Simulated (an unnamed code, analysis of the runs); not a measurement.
# Scatterers in a linear Co chain, part 3 of 6

Wanted: T(E), conductance and thermopower of the chain with each of a few defects.

unnamed code; DFT PBEsol, plane waves, PAW; relaxation of a chain's period (the session's first sound run).

So far, conductance of the lead as this run defines it (G₀): step 3 (the perfect wire) 3.50.

## (5) Transmission, 15 atoms, defect F placed at the side, top site

This step: DFT PBEsol, plane waves, PAW; transmission of a junction in a chain (unnamed code).

The cell is now read as a scatterer between two semi-infinite leads, named by two sites one period apart. The scattering states in its self-consistent potential are matched to the leads' states at each energy. One point across is taken, as for a wire in vacuum.

File input.yaml:

```yaml
crystal:
  lattice:
    - [7.5, 0.0, 0.0]
    - [0.0, 7.5, 0.0]
    - [0.0, 0.0, 29.7240627711]
  atoms:
    - { symbol: Co, position: [0.5, 0.5, 0.0], spin: 2.02 }
    - { symbol: Co, position: [0.5, 0.5, 0.071428571], spin: 2.02 }
    - { symbol: Co, position: [0.5, 0.5, 0.142857143], spin: 2.02 }
    - { symbol: Co, position: [0.5, 0.5, 0.214285714], spin: 2.02 }
    - { symbol: Co, position: [0.5, 0.5741100191, 0.2923254561], spin: 2.0 }
    - { symbol: Co, position: [0.5, 0.433984645, 0.35560577], spin: 1.99 }
    - { symbol: Co, position: [0.5, 0.5646320247, 0.4194062145], spin: 2.04 }
    - { symbol: Co, position: [0.5, 0.539799527, 0.5], spin: 1.9 }
    - { symbol: Co, position: [0.5, 0.5646320247, 0.5805937855], spin: 2.04 }
    - { symbol: Co, position: [0.5, 0.433984645, 0.64439423], spin: 1.99 }
    - { symbol: Co, position: [0.5, 0.5741100191, 0.7076745439], spin: 2.0 }
    - { symbol: Co, position: [0.5, 0.5, 0.785714286], spin: 2.02 }
    - { symbol: Co, position: [0.5, 0.5, 0.857142857], spin: 2.02 }
    - { symbol: Co, position: [0.5, 0.5, 0.928571429], spin: 2.02 }
    - { symbol: F, position: [0.5, 0.7745718845, 0.5], spin: 0.14 }
magnetization:
  spin_polarized: true
kpoints:
  mp_grid: { grid: [1, 1, 5] }
scf:
  occupations: { method: fermi_dirac, width: 0.05 }
hamiltonian:
  xc: pbesol
output:
  transmission:
    e_range: [-2, 2]
    de: 0.035
    kmesh: [1, 1]
    reduced_basis: true
    leads: [[13, 0]]
  dos: { projected: true, e_range: [-4, 3] }
  write_potential: true
  write_density: true
  volumetric_format: npy
  elf: true
```

On the command line:

```sh
dft run input.yaml --threads 4 --pin off --max-ram 8192MiB --backend cpu --events-out ev --progress --plain --runs-dir out
```

Numbers of over 12 decimals in the logs are rounded to 6 here.

Log:

```text
[...]
Crystal: 15 atoms, lattice volume = 1671.979 Å³
Basis set: ecut = 420 eV, 32699 PW (Γ)
Bands: 164, of which v1, the nominal top of the filled ones, is band 123 counted from 1 (122 counted from 0)
Symmetry: 4 space group operations
[...]
k-points: 3 of 5
[...]
Starting moments: Σ|m| = 28.24 μB on 15 of 15 sites
[...]
SCF iter   1: F=—  HF=-72038.271351 eV  |F-HF|=—  |Δ(HF+E_count)|=         —  Δρ=3.15e-2 (↑3.15e-2 ↓1.54e-2)  dr2=2.12e1  dr2_m=5.96e0  M=32.156 μB ∫|m|=32.501 μB  β_m=0.30  ethr=3.10e-3  ⟨swp⟩=8.0  Hψ=4269  notcnv=0  defer=46
[...]
SCF iter  40: F=-72053.421588 eV  HF=-72053.421588 eV  |F-HF|=2.94e-8  |Δ(HF+E_count)|=   1.18e-8  Δρ=1.45e-6 (↑3.37e-7 ↓1.45e-6)  dr2=3.49e-8  dr2_m=6.72e-9  M=30.901 μB ∫|m|=31.818 μB  ethr=1.06e-11  ⟨swp⟩=13.8  Hψ=5472  notcnv=0
SCF 1 converged in 40 iterations: F = -72053.421588 eV  dr2 = 3.49e-8
[...]
transmission: 74 of 444 steps passed
transmission: 111 of 444 steps passed
[...]
transmission: 444 of 444 steps passed
Symmetry: 2 space group operations
[...]
SCF iter   4: F=—  HF=-72053.421461 eV  |F-HF|=—  |Δ(HF+E_count)|=   3.51e-5  Δρ=8.56e-5 (↑1.61e-5 ↓8.56e-5)  dr2=1.74e-4  dr2_m=2.18e-5  M=30.900 μB ∫|m|=31.817 μB  ethr=4.08e-7  ⟨swp⟩=1.0  Hψ=2077  notcnv=0
an SCF along what the orbitals of the run's state read of its open shells (or to have them read: on a GPU, or by another smearing), with 2 of the crystal's symmetry operations given up, reached no lower state that the run goes on to. This is no proof of a minimum
[...]
SCF iter   3: F=—  HF=-72053.425219 eV  |F-HF|=—  |Δ(HF+E_count)|=   2.68e-2  Δρ=2.47e-3 (↑3.65e-4 ↓2.47e-3)  dr2=4.41e-1  dr2_m=1.94e-2  M=30.914 μB ∫|m|=31.826 μB  ethr=7.02e-7  ⟨swp⟩=1.0  Hψ=2813  notcnv=0
[...]
at 11 of the mixer's solves, the last at iteration 28, it left a direction of its history that read negative out of its fit and stepped the other way along it
WARN: The output density's exchange-correlation potential varies sharply where the density is thin. Do not read a vacuum level from v_tot or v_xc, or from such a field of the output density. On a cell that repeats whose density bears no net charge and no dipole along the vacuum's axis use v_es (v_loc + v_h of the components); under efield.dipole_correction with no amplitude use v_es + v_field, which holds any externa [...]
SCF converged after 40 iterations
Magnetization: 30.9010 μB (137.9505 up, 107.0495 down)
Absolute magnetization: 31.8211 μB (∫|ρ↑−ρ↓|, with the PAW one-centre terms)
[...]
Per-site moments (μB) at R_I (Å): [(2.015610, 0.875798), (2.018644, 0.875798), (2.034851, 0.875798), (2.031454, 0.875798), (2.004316, 0.888786), (1.991758, 0.880519), (2.040116, 0.880519), (1.900262, 0.726327), (2.040116, 0.880519), (1.991758, 0.880519), (2.004316, 0.888786), (2.031454, 0.875798), (2.034851, 0.875798), (2.018644, 0.875798), (0.141276, 0.726327)]
Free energy (F): -72053.421588 eV
[...]
Internal energy: -72053.286919 eV  (E = F + TS)
E sigma→0 (E₀):  -72053.354253 eV
Entropy (-TS):   -0.134668 eV (-8.978 meV/atom)
Fermi energy:    -2.306606 eV
[...]
--- Band table (eV; the first three rows and the last of 6) ---
  k-point 0 ↑: bands = [... 119 lower, -3.9366, -3.9229, -3.8738, -3.8335, -3.7463, -3.7185, -3.6714, -3.6152, ... 37 higher]
  k-point 1 ↑: bands = [... 119 lower, -3.9277, -3.9142, -3.8695, -3.8479, -3.7405, -3.7321, -3.6757, -3.6549, ... 37 higher]
  k-point 2 ↑: bands = [... 119 lower, -3.9060, -3.8913, -3.8755, -3.8626, -3.7596, -3.7094, -3.7080, -3.6758, ... 37 higher]
  k-point 2 ↓: bands = [... 119 lower, -1.8552, -1.8345, -1.8170, -1.7863, -1.7745, -1.7425, -1.7410, -1.7064, ... 37 higher]
--- Transmission ---
  basis      : 497 plane waves across, 37 finite elements along
  points     : 1, standing for a mesh of 1 x 1
  unconverged: the k-mesh may be too coarse, since an axis without vacuum has one point: set a kmesh with more there, and mesh_tolerance
[...]
crystal 0  : Co1, at the sites [13, 0], period 2.1231 Å, over 14.86 Å; its Hamiltonian steps by up to 11.4 meV
[...]
filled         : 6.0 meV under the level at which it is neutral
    channels       : 1.000000e0 up, 6.000000e0 down
[...]
junction   : crystal 0 to crystal 0, 0.37 to 27.97 Å
    transmission   : 3.694070e-1 up, 8.629707e-1 down
    error estimate : 2.310781e-5 up, 1.306414e-4 down from the reduction of the transverse basis, at the most 1.020231e-2 at -1.720000 eV
    conductance    : 9.1459e13 S/m² at 300 K (9.2138e13 on every other energy)
    error estimate : 0.7 % from the energy spacing and 0.0 % from band edges of the leads and from resonances (wavevectors taken as independent; lower de), 0.0 % from the reduction of the transverse basis, 10.0 % from the steps of its leads' Hamiltonians or their offsets (lay more layers), 2.2 % from the distance to neutral
    resistance     : 8.3702e-3 Ω µm² beyond half of each lead's own
```

Wall time 14 min (4 threads of Arm Neoverse V1, shared host); peak memory 5.5 GiB.

This step gave:

```
energy at zero smearing                                       : -72053.3543 eV
total moment                                                  : 30.90 μB
absolute moment                                               : 31.82 μB
transmission at the energy nearest the Fermi level, spin up   : 0.3694
transmission at the energy nearest the Fermi level, spin down : 0.8630
step of the lead's Hamiltonian                                : 11.4 meV
conductance of the junction                                   : 0.6640 G₀
```

Transmission against energy, zero at the Fermi level:

| energy (eV) | spin up | spin down |
| --- | --- | --- |
| -2.000 | 0.836 | 0.595 |
| -1.895 | 0.798 | 0.817 |
| -1.825 | 2.05 | 0.952 |
| -1.790 | 1.53 | 0.969 |
| -1.685 | 1.14 | 0.989 |
| -1.615 | 1.21 | 0.954 |
| -1.580 | 2.01 | 0.724 |
| -1.510 | 0.934 | 0.234 |
| -1.405 | 1.94 | 0.104 |
| -1.300 | 1.54 | 1.14 |
| -1.195 | 0.362 | 0.474 |
| -1.090 | 0.299 | 1.87 |
| -0.985 | 0.285 | 1.77 |
| -0.915 | 0.244 | 1.12 |
| -0.810 | 0.174 | 0.952 |
| -0.705 | 0.103 | 1.45 |
| -0.600 | 0.0288 | 2.37 |
| -0.495 | 2.5e-5 | 2.04 |
| -0.390 | 0.0297 | 0.986 |
| -0.285 | 0.101 | 1.25 |
| -0.215 | 0.161 | 0.627 |
| -0.110 | 0.261 | 1.15 |
| -0.005 | 0.369 | 0.863 |
| 0.100 | 0.484 | 1.29 |
| 0.205 | 0.603 | 1.31 |
| 0.310 | 0.718 | 1.28 |
| 0.415 | 0.821 | 0.684 |
| 0.485 | 0.877 | 2.27 |
| 0.590 | 0.938 | 1.72 |
| 0.695 | 0.974 | 2.30 |
| 0.800 | 0.990 | 1.50 |
| 0.905 | 0.996 | 0.955 |
| 0.975 | 0.997 | 0.944 |
| 1.010 | 0.997 | 0.960 |
| 1.115 | 0.993 | 0.980 |
| 1.185 | 0.983 | 0.972 |
| 1.290 | 0.944 | 0.881 |
| 1.395 | 0.837 | 0.440 |
| 1.500 | 0.608 | 0.00117 |
| 1.605 | 0.271 | 0.361 |
| 1.710 | 0.0440 | 0.736 |
| 1.815 | 0.807 | 0.856 |
| 1.885 | 0.471 | 0.861 |

The open channels of the lead by energy, zero at the Fermi level:

| energy (eV) | spin up | spin down |
| --- | --- | --- |
| -2.000 | 5 | 1 |
| -1.895 | 5 | 1 |
| -1.790 | 5 | 3 |
| -1.685 | 5 | 3 |
| -1.615 | 5 | 3 |
| -1.510 | 5 | 3 |
| -1.405 | 4 | 3 |
| -1.300 | 4 | 3 |
| -1.195 | 4 | 4 |
| -1.090 | 4 | 4 |
| -0.985 | 4 | 4 |
| -0.915 | 4 | 4 |
| -0.810 | 4 | 4 |
| -0.705 | 2 | 5 |
| -0.600 | 1 | 5 |
| -0.495 | 1 | 5 |
| -0.390 | 1 | 5 |
| -0.285 | 1 | 5 |
| -0.215 | 1 | 5 |
| -0.110 | 1 | 5 |
| -0.005 | 1 | 6 |
| 0.100 | 1 | 6 |
| 0.205 | 1 | 5 |
| 0.310 | 1 | 5 |
| 0.415 | 1 | 5 |
| 0.485 | 1 | 5 |
| 0.590 | 1 | 5 |
| 0.695 | 1 | 5 |
| 0.800 | 1 | 5 |
| 0.905 | 1 | 4 |
| 1.010 | 1 | 4 |
| 1.115 | 1 | 4 |
| 1.185 | 1 | 4 |
| 1.290 | 1 | 4 |
| 1.395 | 1 | 3 |
| 1.500 | 1 | 1 |
| 1.605 | 1 | 1 |
| 1.710 | 1 | 1 |
| 1.815 | 1 | 1 |
| 1.885 | 1 | 1 |

Projected DOS an atom over height of the atomic layer and energy from the Fermi level. Layers: Co Co Co Co Co Co Co CoF Co Co Co Co Co Co (hydrogen named only where alone); broadened by a Gaussian of 0.15 eV, since few k-points sample the long cell.

Ten even steps from '0' (0.08 states/eV) to '9' (4.40 states/eV), each cell a mean:
```
21110000000111
22211110111122
12223331333222
55554552554555
65665463645665
22234331334322
32234242424322
66666263626666
66565353535656
56544431344456
54565751575654
44556972796554
98987873787898
88778773778778
33336543456333
34245445445424
67675362635767
43453440443543
11323540453231
23422320232243
33211210121123
11011100011101
```
Columns: height of the atomic layer (Å) from 0 to 27.6 (not evenly spaced); rows upwards: energy from the Fermi level (eV) from -3.98 to 1.47.

Spin density in the cb plane at fractional x = 0.500, with atoms of Co and F within 0.2 Å of it.

Values in e/Å³, 11 rows by 16 columns, each cell a mean:
```
0.0 0.0 0.0 0.0 0.0 0.0 0.0 0.0 0.0 0.0 0.0 0.0 0.0 0.0 0.0 0.0
0.0 0.0 0.0 0.0 0.0 0.0 0.0 0.0 0.0 0.0 0.0 0.0 0.0 0.0 0.0 0.0
0.0 0.0 0.0 0.0 0.0 0.0 0.0 0.0 0.2 0.0 0.0 0.0 0.0 0.0 0.0 0.0
0.0 0.2 0.3 0.0 0.0 0.3 0.1 0.0 0.0 0.0 0.3 0.1 0.0 0.1 0.4 0.0
0.1 1.7 1.8 0.0 0.0 2.8 0.7 0.4 2.1 0.1 3.2 0.2 0.0 0.2 3.2 0.1
0.3 0.3 0.2 1.2 0.6 0.6 0.2 0.3 1.5 0.0 0.8 0.1 1.7 0.1 0.5 0.0
0.0 0.0 0.0 1.6 0.8 0.0 0.0 0.0 0.1 0.0 0.0 0.1 2.3 0.1 0.0 0.0
0.0 0.0 0.0 0.1 0.1 0.0 0.0 0.0 0.0 0.0 0.0 0.0 0.1 0.0 0.0 0.0
0.0 0.0 0.0 0.0 0.0 0.0 0.0 0.0 0.0 0.0 0.0 0.0 0.0 0.0 0.0 0.0
0.0 0.0 0.0 0.0 0.0 0.0 0.0 0.0 0.0 0.0 0.0 0.0 0.0 0.0 0.0 0.0
0.0 0.0 0.0 0.0 0.0 0.0 0.0 0.0 0.0 0.0 0.0 0.0 0.0 0.0 0.0 0.0
```
Columns run along c (16.0 Å, from fractional 0.23 to 0.77 of the cell), rows up along b (7.5 Å). Atoms in or near the plane, at fractional coordinates: Co at (0.29, 0.57), Co at (0.36, 0.43), Co at (0.42, 0.56), Co at (0.50, 0.54), Co at (0.58, 0.56), Co at (0.64, 0.43), Co at (0.71, 0.57), F at (0.50, 0.77).

Valence density in the cb plane at fractional x = 0.500, with atoms of Co and F within 0.2 Å of it. It is the smooth field of the valence electrons, not physical close to the nuclei.

Ten steps, logarithmic in the rise over the least value, from '0' (0 e/Å³) to '9' (44 e/Å³), each cell a mean:
```
00000000000000000000000000000000000000000000
00000000000000000000000000000000000000000000
00000000000000000000123210000000000000000000
00000000000000000000256520000000000000000000
00000000000000000000257520000000000000000000
00000100000000000000135420000000000000010000
00013431000000133100123210013320000001343100
11136863100001477411246421137751000012687311
41137983111112699521379731159962111113798411
62125652235422477411379731136752245322565212
52111221269841222100135421012221379731221111
21000001269841100000011100000011389731000000
00000000146520000000000000000000256410000000
00000000011100000000000000000000011100000000
00000000000000000000000000000000000000000000
00000000000000000000000000000000000000000000
00000000000000000000000000000000000000000000
00000000000000000000000000000000000000000000
00000000000000000000000000000000000000000000
00000000000000000000000000000000000000000000
```
Columns run along c (16.0 Å, from fractional 0.23 to 0.77 of the cell), rows up along b (7.5 Å). Atoms in or near the plane, at fractional coordinates: Co at (0.29, 0.57), Co at (0.36, 0.43), Co at (0.42, 0.56), Co at (0.50, 0.54), Co at (0.58, 0.56), Co at (0.64, 0.43), Co at (0.71, 0.57), F at (0.50, 0.77).

ELF in the cb plane at fractional x = 0.500, with atoms of Co and F within 0.2 Å of it. It is the smooth field of the valence electrons, not physical close to the nuclei.

Ten even steps from '0' (0.00) to '9' (0.97), each cell a mean:
```
00000000000000000000111110000000000000000000
00000000000000000001345431000000000000000000
00011000000000000002578763000000000000001100
11111110000000000003787874000000000000111111
22211111111111000003775773000001111111111122
33211111122221011001577752001101122211111123
33212321133321122111123211112211233311232123
23226862233331377311135311137741233322686223
32227972222222599422279732149962222222798322
52224642234322376322279732226732234322464222
42321122269832221133235323311222289622211231
22332232269832321134211124321232289622322332
22332332135422332234211124322332145312332332
22222221112111332223221123222332112111222222
11111111111111222112211122112221111111111111
10000001111111111111100011111111111111000000
00000000000000000000000000000000000000000000
00000000000000000000000000000000000000000000
00000000000000000000000000000000000000000000
00000000000000000000000000000000000000000000
```
Columns run along c (16.0 Å, from fractional 0.23 to 0.77 of the cell), rows up along b (7.5 Å). Atoms in or near the plane, at fractional coordinates: Co at (0.29, 0.57), Co at (0.36, 0.43), Co at (0.42, 0.56), Co at (0.50, 0.54), Co at (0.58, 0.56), Co at (0.64, 0.43), Co at (0.71, 0.57), F at (0.50, 0.77).

By hand: the program gives 9.1459 × 10^13 S/m² over the cell's cross-section of 56.25 Å² = 5.625 × 10^-19 m², so one cell conducts 5.145 × 10^-5 S. Divided by G0 = 2e²/h = 7.748 × 10^-5 S this is 0.664 G0, a resistance of 19.4 kΩ.

The conductance is 0.664 G₀, with 1 spin-up and 6 spin-down channels open in the lead. The lead's Hamiltonian steps by 11.4 meV, which the program lets pass, though it counts in the error estimate. The largest term of the program's error estimate is 10 %.

## (6) Conductance and thermopower from T(E)

This step: Landauer integrals over the computed T(E), interpolated linearly between its energies (analysis of the runs above).

Conductance and thermopower are moments of T(E) over the thermal window; sliding the window along E stands for a gate that leaves T(E) rigid.

Numbers from this step:

* conductance at 300 K, interpolated from T(E): 0.6663 G₀
* thermopower at 300 K: -21.97 μV/K
* Lorenz number over L0: 1.063
* spin polarisation of the transmission: -41.13 %

T(E) held rigid; rough near sharp steps of T(E). Table of conductance at 300 K by shift of the leads' level:

| shift of the leads' level (eV) | conductance at 300 K (G₀) |
| --- | --- |
| -1.65 | 1.07 |
| -1.55 | 0.917 |
| -1.45 | 0.768 |
| -1.40 | 0.850 |
| -1.30 | 0.859 |
| -1.20 | 0.534 |
| -1.10 | 0.904 |
| -1.05 | 1.05 |
| -0.95 | 0.845 |
| -0.85 | 0.611 |
| -0.75 | 0.694 |
| -0.65 | 0.967 |
| -0.60 | 1.06 |
| -0.50 | 0.911 |
| -0.40 | 0.616 |
| -0.30 | 0.514 |
| -0.20 | 0.500 |
| -0.15 | 0.604 |
| -0.05 | 0.597 |
| 0.05 | 0.787 |
| 0.15 | 0.911 |
| 0.20 | 0.962 |
| 0.30 | 0.972 |
| 0.40 | 0.873 |
| 0.50 | 1.37 |
| 0.60 | 1.44 |
| 0.65 | 1.51 |
| 0.75 | 1.39 |
| 0.85 | 1.17 |
| 0.95 | 0.986 |
| 1.05 | 0.982 |
| 1.10 | 0.984 |
| 1.20 | 0.966 |
| 1.30 | 0.875 |
| 1.40 | 0.608 |
| 1.45 | 0.445 |
| 1.55 | 0.306 |
| 1.65 | 0.352 |

T(E) held rigid; rough near sharp steps of T(E). The thermopower at 300 K by shift of the leads' level:

| shift of the leads' level (eV) | thermopower at 300 K (μV/K) |
| --- | --- |
| -1.65 | -1.82 |
| -1.55 | 32.0 |
| -1.45 | -14.8 |
| -1.40 | -4.82 |
| -1.30 | 16.4 |
| -1.20 | -0.233 |
| -1.10 | -32.9 |
| -1.05 | -7.10 |
| -0.95 | 28.2 |
| -0.85 | 9.71 |
| -0.75 | -22.6 |
| -0.65 | -19.4 |
| -0.60 | -1.81 |
| -0.50 | 15.2 |
| -0.40 | 31.3 |
| -0.30 | 4.48 |
| -0.20 | -20.0 |
| -0.15 | -16.5 |
| -0.05 | -5.21 |
| 0.05 | -18.9 |
| 0.15 | -7.30 |
| 0.20 | -7.80 |
| 0.30 | 11.7 |
| 0.40 | -21.0 |
| 0.50 | -16.5 |
| 0.60 | -3.15 |
| 0.65 | -4.98 |
| 0.75 | 14.7 |
| 0.85 | 14.7 |
| 0.95 | 4.60 |
| 1.05 | -0.348 |
| 1.10 | 0.222 |
| 1.20 | 3.32 |
| 1.30 | 14.0 |
| 1.40 | 39.3 |
| 1.45 | 44.2 |
| 1.55 | 4.80 |
| 1.65 | -16.0 |

The two levels move by half the bias each and T(E) is held rigid. Table of current from the zero-bias T(E) by bias:

| bias (V) | current from the zero-bias T(E) (μA) |
| --- | --- |
| 0.000 | 0 |
| 0.100 | 5.23 |
| 0.200 | 10.8 |
| 0.300 | 16.7 |
| 0.400 | 22.4 |
| 0.500 | 28.1 |
| 0.600 | 33.9 |
| 0.700 | 39.5 |
| 0.800 | 45.0 |
| 0.900 | 51.5 |
| 1.000 | 59.6 |
| 1.100 | 68.8 |
| 1.200 | 78.4 |
| 1.300 | 88.1 |
| 1.400 | 97.5 |
| 1.500 | 106 |
| 1.600 | 114 |
| 1.700 | 121 |
| 1.800 | 128 |
| 1.900 | 134 |
| 2.000 | 142 |

By hand, Mott's formula: S = −(π²k²T/3e) d ln T/dE, and π²k²T/3e = 7.33 μV/K × eV at 300 K. The computed T is 1.08 at -0.075 eV and 1.72 at +0.065 eV (both spins added), so d ln T/dE ≈ 3.33 per eV and S ≈ -24.4 μV/K, against -22.0 from the integrals.

The thermopower is -22.0 μV/K. The Lorenz ratio is 1.06, where the Wiedemann-Franz law gives 1. Moving the level by up to 0.1 eV either way gives -22 to 3.1 μV/K.

(Continued in part 4 of 6.)

[Logs are printed without paths, hosts, clocks, repeated set-up lines and the standing remarks that a program may print on its own settings, such as how far it seeks lower states.]

[Hosts, paths, dates, database ids (printed as entryN), source tags and the programs' standing remarks are cut or masked in the printed files.]
